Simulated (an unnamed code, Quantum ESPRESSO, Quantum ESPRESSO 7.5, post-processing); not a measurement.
**Ballistic transmission: Pd chain with one bond drawn out by 0.6 Å**

Aim: the zero-bias transmission with pwcond for this junction: Pd chain with one bond drawn out by 0.6 Å.

Program: Quantum ESPRESSO 7.5. Level of theory: plane-wave DFT, PBE, GBRV ultrasoft pseudopotentials (cross-check by the unnamed code with PAW datasets). Results are calculated unless marked as measured.

This is a report of a sequence of runs, with most program output left out.

**1. Starting point**

The cell holds 14 atoms: 14 Pd. Cell: a = 7.500 Å, b = 7.500 Å, c = 35.600 Å, α = 90.0°, β = 90.0°, γ = 90.0°. Regions: left lead, 7 atoms (7 Pd); right lead, 7 atoms (7 Pd). Vacuum lies along a and b. The structure is stacked along c, and the current runs across the ab planes.

**2. Ground state**

One periodic cell holds a stretch of lead, the junction and more lead; the atoms stay as built.

The input, scf.in:

```
&control
  prefix = 'scf'
  outdir = './out'
  pseudo_dir = './pseudo'
  calculation = 'scf'
  tprnfor = .true.
/
&system
  ibrav = 0
  nat = 14
  ntyp = 1
  ecutwfc = 34
  ecutrho = 170
  occupations = 'smearing'
  smearing = 'mv'
  degauss = 0.01
/
&electrons
  conv_thr = 1e-07
  mixing_beta = 0.25
  electron_maxstep = 120
  mixing_mode = 'local-TF'
/
ATOMIC_SPECIES
  Pd  106.4200  pd_pbe_v1.4.uspp.F.UPF
CELL_PARAMETERS angstrom
  7.50000000000000 0.00000000000000 0.00000000000000
  0.00000000000000 7.50000000000000 0.00000000000000
  0.00000000000000 0.00000000000000 35.60000000000000
ATOMIC_POSITIONS crystal
  Pd  0.500000000000 0.500000000000 0.000000000000
  Pd  0.500000000000 0.500000000000 0.070224719101
  Pd  0.500000000000 0.500000000000 0.140449438202
  Pd  0.500000000000 0.500000000000 0.210674157303
  Pd  0.500000000000 0.500000000000 0.280898876404
  Pd  0.500000000000 0.500000000000 0.351123595506
  Pd  0.500000000000 0.500000000000 0.421348314607
  Pd  0.500000000000 0.500000000000 0.508426966292
  Pd  0.500000000000 0.500000000000 0.578651685393
  Pd  0.500000000000 0.500000000000 0.648876404494
  Pd  0.500000000000 0.500000000000 0.719101123596
  Pd  0.500000000000 0.500000000000 0.789325842697
  Pd  0.500000000000 0.500000000000 0.859550561798
  Pd  0.500000000000 0.500000000000 0.929775280899
K_POINTS automatic
  1 1 3 0 0 0
```

On the command line:

```console
$ OMP_NUM_THREADS=1 mpirun -n 4 pw.x -nk 1 -in scf.in > scf.out
```

This step gave:

| Quantity | Value |
| --- | --- |
| free energy | -37812.2360 eV |
| Fermi energy | -2.856 eV |

The run needed 20 iterations to bring the estimated error under 1e-07 Ry; the largest force on any atom, held or free, is 0.61 eV/Å.

**3. Transmission with pwcond.x**

prefixt takes both regions from one run: the lead from 0 to bdl, the scattering region from bdl to bds (units of alat). ikind = 1 puts the same lead on both sides. The program's T_tot counts both spins in a run without spin; the tables below give T per spin.

The input, cond.in:

```
&inputcond
  outdir = './out'
  prefixt = 'scf'
  tran_file = 'cond.dat'
  bdl = 0.6666666667
  bds = 4.7466666667
  ikind = 1
  ewind = 4.0
  epsproj = 1e-05
  nz1 = 7
  energy0 = 2.0
  denergy = -0.1
/
1
  0.00000000 0.00000000 1.00000000
41
```

On the command line:

```console
$ OMP_NUM_THREADS=1 mpirun -n 4 pwcond.x -in cond.in > cond.out
```

Numbers from this step:

* lead channels at the Fermi level, one spin: 4
* transmission at the Fermi level, one spin: 3.125
* conductance: 3.125 G₀

Per spin. Table of open channels by energy, zero at the Fermi level:

energy (eV), open channels and a bar from the least value:
```
    -2.00       3.00 ############
    -1.90       3.00 ############
    -1.80       3.00 ############
    -1.70       3.00 ############
    -1.60       3.00 ############
    -1.50       3.00 ############
    -1.40       3.00 ############
    -1.20       3.00 ############
    -1.10       3.00 ############
    -1.00       3.00 ############
    -0.90       5.00 ########################
    -0.80       5.00 ########################
    -0.70       5.00 ########################
    -0.60       5.00 ########################
    -0.50       5.00 ########################
    -0.40       6.00 ##############################
    -0.30       5.00 ########################
    -0.20       4.00 ##################
    -0.10       4.00 ##################
     0.00       4.00 ##################
     0.10       4.00 ##################
     0.20       2.00 ######
     0.30       1.00 
     0.40       1.00 
     0.50       1.00 
     0.60       1.00 
     0.70       1.00 
     0.80       1.00 
     0.90       1.00 
     1.00       1.00 
     1.10       1.00 
     1.20       1.00 
     1.40       1.00 
     1.50       1.00 
     1.60       1.00 
     1.70       1.00 
     1.80       1.00 
     1.90       1.00 
     2.00       1.00
```

Per spin. The transmission by energy, zero at the Fermi level:

energy (eV), transmission and a bar from the least value:
```
    -2.00       0.59 
    -1.80       0.68 #
    -1.60       0.82 ###
    -1.40       0.97 #####
    -1.20       1.14 ######
    -1.00       1.27 ########
    -0.90       1.30 ########
    -0.70       1.42 ##########
    -0.50       1.87 ###############
    -0.30       1.96 ################
    -0.10       2.75 ##########################
     0.00       3.13 ##############################
     0.10       3.02 #############################
     0.30       0.87 ###
     0.50       0.89 ####
     0.70       0.91 ####
     0.90       0.95 ####
     1.00       0.95 ####
     1.20       0.96 ####
     1.40       0.97 ####
     1.60       0.98 #####
     1.80       0.98 #####
     2.00       0.98 #####
```

The run is unpolarised; a magnetic state was not tried, may lie lower and would change T.

At no point does T exceed the number of channels. That doesn't clear the run: at some energies its lead has fewer channels than the second code's.

**4. The open system**

cond.w.in is the input of step 3 with these lines changed:

```diff
@@ -3,3 +3,3 @@
   prefixt = 'scf'
-  tran_file = 'cond.dat'
+  tran_file = 'cond.w.dat'
   bdl = 0.6666666667
@@ -8,3 +8,3 @@
   ewind = 4.0
-  epsproj = 1e-05
+  epsproj = 0.01
   nz1 = 7
```

On the command line:

```console
$ OMP_NUM_THREADS=1 mpirun -n 4 pwcond.x -in cond.w.in > cond.w.out
```

The run finished, but its numbers are not taken as the system's. The fault: channel counts that the second code doesn't bear out, a failure of the reduced basis or of the integration along z.

**5. Cross-check with the unnamed code**

A second code with its own PAW datasets, on the same atoms.

Level of this step: plane-wave DFT, PBE, unnamed-code PAW (unnamed code).

The input, input.yaml:

```yaml
crystal:
  lattice:
    - [7.5, 0.0, 0.0]
    - [0.0, 7.5, 0.0]
    - [0.0, 0.0, 35.6]
  atoms:
    - { symbol: Pd, position: [0.5, 0.5, 0.0] }
    - { symbol: Pd, position: [0.5, 0.5, 0.0702247191] }
    - { symbol: Pd, position: [0.5, 0.5, 0.1404494382] }
    - { symbol: Pd, position: [0.5, 0.5, 0.2106741573] }
    - { symbol: Pd, position: [0.5, 0.5, 0.2808988764] }
    - { symbol: Pd, position: [0.5, 0.5, 0.3511235955] }
    - { symbol: Pd, position: [0.5, 0.5, 0.4213483146] }
    - { symbol: Pd, position: [0.5, 0.5, 0.5084269663] }
    - { symbol: Pd, position: [0.5, 0.5, 0.5786516854] }
    - { symbol: Pd, position: [0.5, 0.5, 0.6488764045] }
    - { symbol: Pd, position: [0.5, 0.5, 0.7191011236] }
    - { symbol: Pd, position: [0.5, 0.5, 0.7893258427] }
    - { symbol: Pd, position: [0.5, 0.5, 0.8595505618] }
    - { symbol: Pd, position: [0.5, 0.5, 0.9297752809] }
kpoints:
  mp_grid: { grid: [1, 1, 4] }
hamiltonian:
  xc: pbe
scf:
  occupations: { method: fermi_dirac, width: 0.1 }
  convergence: { dr2_threshold: 1.0e-08 }
output:
  transmission:
    leads: [[0, 1]]
    e_range: [-2.0, 2.0]
    de: 0.05
    kmesh: [1, 1]
    reduced_basis: true
  write_potential: true
  write_density: true
  volumetric_format: npy
  elf: true
```

On the command line:

```console
$ dft run input.yaml --threads 4 --pin off --max-ram 8192MiB --backend cpu --events-out ev --progress --plain --runs-dir out
```

Wall time 59 s (4 threads); peak memory 3.8 GiB; 3.7 min of CPU time.

This step gave:

```
free energy                                  : -97584.9865 eV
energy at zero smearing                      : -97584.2586 eV
smearing term TS                             : 1.456 eV
Fermi energy                                 : -2.716 eV
symmetry operations                          : 16
transmission at the Fermi level, one spin    : 2.760
step of the lead's Hamiltonian over a period : 0.3 meV
```

Per spin. Transmission against energy, zero at the Fermi level:

energy (eV), transmission and a bar from the least value:
```
   -2.000       0.63 
   -1.800       0.75 ##
   -1.600       0.88 ####
   -1.400       1.02 #####
   -1.200       1.15 #######
   -1.000       1.30 #########
   -0.800       1.64 ##############
   -0.600       1.77 ################
   -0.400       1.96 ##################
   -0.200       2.53 ##########################
   -0.050       2.79 ##############################
    0.000       2.76 ##############################
    0.200       0.87 ###
    0.400       0.90 ####
    0.600       0.93 ####
    0.800       0.95 ####
    1.000       0.96 #####
    1.200       0.96 #####
    1.400       0.97 #####
    1.600       0.98 #####
    1.800       0.98 #####
    2.000       0.98 #####
```

Per spin. Open channels against energy, zero at the Fermi level:

```
energy (eV)  open channels
      -2.00              3
      -1.90              3
      -1.80              3
      -1.70              3
      -1.55              3
      -1.45              3
      -1.35              3
      -1.25              3
      -1.15              5
      -1.05              5
      -0.90              5
      -0.80              5
      -0.70              5
      -0.60              5
      -0.50              4
      -0.40              4
      -0.25              4
      -0.15              4
      -0.05              4
       0.00              4
       0.05              4
       0.15              2
       0.25              1
       0.40              1
       0.50              1
       0.60              1
       0.70              1
       0.80              1
       0.90              1
       1.05              1
       1.15              1
       1.25              1
       1.35              1
       1.45              1
       1.55              1
       1.70              1
       1.80              1
       1.90              1
       2.00              1
```

ELF in the ca plane at fractional y = 0.500, with atoms of Pd within 0.2 Å of it. It is the smooth field of the valence electrons, not physical close to the nuclei.

Ten even steps from '0' (0.01) to '9' (0.52), each cell a mean:
```
00000000000000000000000000000000000000000000
00000000000000000000000000000000000000000000
00110000000000000000000000000000000000000000
11111101111100111110011111001111100111110011
11221111111111111111111111111111111111111111
22222222222222222222222222222222222222222222
33443323344332334433233433223343322334332234
35886334688533468753346875334787433478743357
59999535999843699984369998437999744799963489
69669636966954795795488579448858844885884597
59889636988954797895479798448979844897974488
47997434899743589964358996335999633699853469
34554333455433345543334553333555333355433335
22333222233222223322223332222333222233322223
12222211222211122221122222112222211222221122
11111111111111111111111111111111111111111111
01111000111000001100001110000111000011100001
00000000000000000000000000000000000000000000
00000000000000000000000000000000000000000000
00000000000000000000000000000000000000000000
```
Columns run along c (16.0 Å, from fractional 0.55 to 1.00 of the cell), rows up along a (7.5 Å). Atoms in or near the plane, at fractional coordinates: Pd at (0.58, 0.50), Pd at (0.65, 0.50), Pd at (0.72, 0.50), Pd at (0.79, 0.50), Pd at (0.86, 0.50), Pd at (0.93, 0.50).

Valence density in the ca plane at fractional y = 0.500, with atoms of Pd within 0.2 Å of it. It is the smooth field of the valence electrons, not physical close to the nuclei.

Ten steps, logarithmic in the rise over the least value, from '0' (0 e/Å³) to '9' (13 e/Å³), each cell a mean:
```
00000000000000000000000000000000000000000000
00000000000000000000000000000000000000000000
00000000000000000000000000000000000000000000
00000000000000000000000000000000000000000000
00000000000000000000000000000000000000000000
00000000000000000000000000000000000000000000
11221111122111112211112221111222111122211112
24554212455321245532124553213555312355421235
37887424788632479863247986325898533589852368
48998535899843689974369997436999733799963479
47998435899743589974358997336999633699863479
35775323577532367752236764224676422467632247
12332111233211123321113332112333211233321123
01111000111100011100001110000111000011100001
00000000000000000000000000000000000000000000
00000000000000000000000000000000000000000000
00000000000000000000000000000000000000000000
00000000000000000000000000000000000000000000
00000000000000000000000000000000000000000000
00000000000000000000000000000000000000000000
```
Columns run along c (16.0 Å, from fractional 0.55 to 1.00 of the cell), rows up along a (7.5 Å). Atoms in or near the plane, at fractional coordinates: Pd at (0.58, 0.50), Pd at (0.65, 0.50), Pd at (0.72, 0.50), Pd at (0.79, 0.50), Pd at (0.86, 0.50), Pd at (0.93, 0.50).

The unnamed code finds T = 2.76 against pwcond's 3.13.

**6. All levels side by side**

All levels:

```
                   step  T at the Fermi level (per spin)  conductance (G0)  r.m.s. T(E) from the first  CPU time of the step (s)  peak memory (GiB)
                unnamed                             2.76                 -                           0                     222.1               3.77
                  pwcond                            3.125             3.125                      0.1866                         -                  -
pwcond, changed setting                            1.823             1.823                      0.9394                         -                  -
```

Per spin. The transmission by energy, zero at the Fermi level:

```
energy (eV)  unnamed  pwcond  pwcond, changed setting
      -2.00   0.627   0.593                    0.275
      -1.90   0.692   0.655                    0.315
      -1.70   0.815   0.766                    0.397
      -1.60   0.879   0.824                    0.433
      -1.40    1.02   0.975                    0.530
      -1.30    1.08    1.05                    0.596
      -1.20    1.15    1.14                    0.674
      -1.00    1.30    1.27                    0.824
      -0.90    1.41    1.30                    0.882
      -0.80    1.64    1.34                    0.937
      -0.60    1.77    1.52                     1.05
      -0.50    1.68    1.87                     1.16
      -0.30    2.24    1.96                     1.35
      -0.20    2.53    2.30                     1.51
      -0.10    2.74    2.75                     1.65
       0.00    2.76    3.13                     1.82
       0.10    2.13    3.02                     1.97
       0.20   0.870    1.12                     2.05
       0.30   0.887   0.865                     2.09
       0.50   0.915   0.894                     2.18
       0.60   0.927   0.910                     2.25
       0.80   0.946   0.937                     2.47
       0.90   0.952   0.947                     2.63
       1.00   0.957   0.955                     2.81
       1.20   0.965   0.964                     2.88
       1.30   0.968   0.967                     2.24
       1.40   0.971   0.970                     1.34
       1.60   0.976   0.975                    0.976
       1.70   0.978   0.977                    0.981
       1.90   0.983   0.982                     1.08
       2.00   0.985   0.984                     1.22
```

**7. Worked from the printed numbers**

G = 3.13 × 77.48 µS = 242 µS a cell, a resistance of 4.13 kΩ.

**8. Summary of results**

```
conductance from T at the Fermi level, a cell (G₀ = 2e²/h) : 3.13 G₀
lead channels per spin                                     : 4.00
the same conductance by unnamed                            : 2.76 G₀
```

The junction conducts 3.13 G₀ a cell at the Fermi level (PBE, GBRV ultrasoft). At the Fermi level the junction passes 78 % of what the leads offer. At the Fermi level pwcond and the unnamed code differ by 13 %. Over -2 to 2 eV, T lies between 0.59 and 3.1 per spin. pwcond's lead, cut out of the junction cell, has fewer channels than the unnamed code's near -1 eV, so its T is in doubt there. The geometry is as built, not relaxed, and the leads are short. The chain ran without spin polarisation; chains of d metals can be magnetic.

[Logs are printed without paths, hosts, clocks, repeated set-up lines and the standing remarks that a program may print on its own settings, such as how far it seeks lower states.]

[Hosts, paths, dates, database ids (printed as entryN), source tags and the programs' standing remarks are cut or masked in the printed files.]

[Maps of the electrostatic potential energy from the unnamed code leave out the sawtooth potential of an applied field or a dipole correction, so their vacuum need not be flat; planar profiles and work functions include it.]
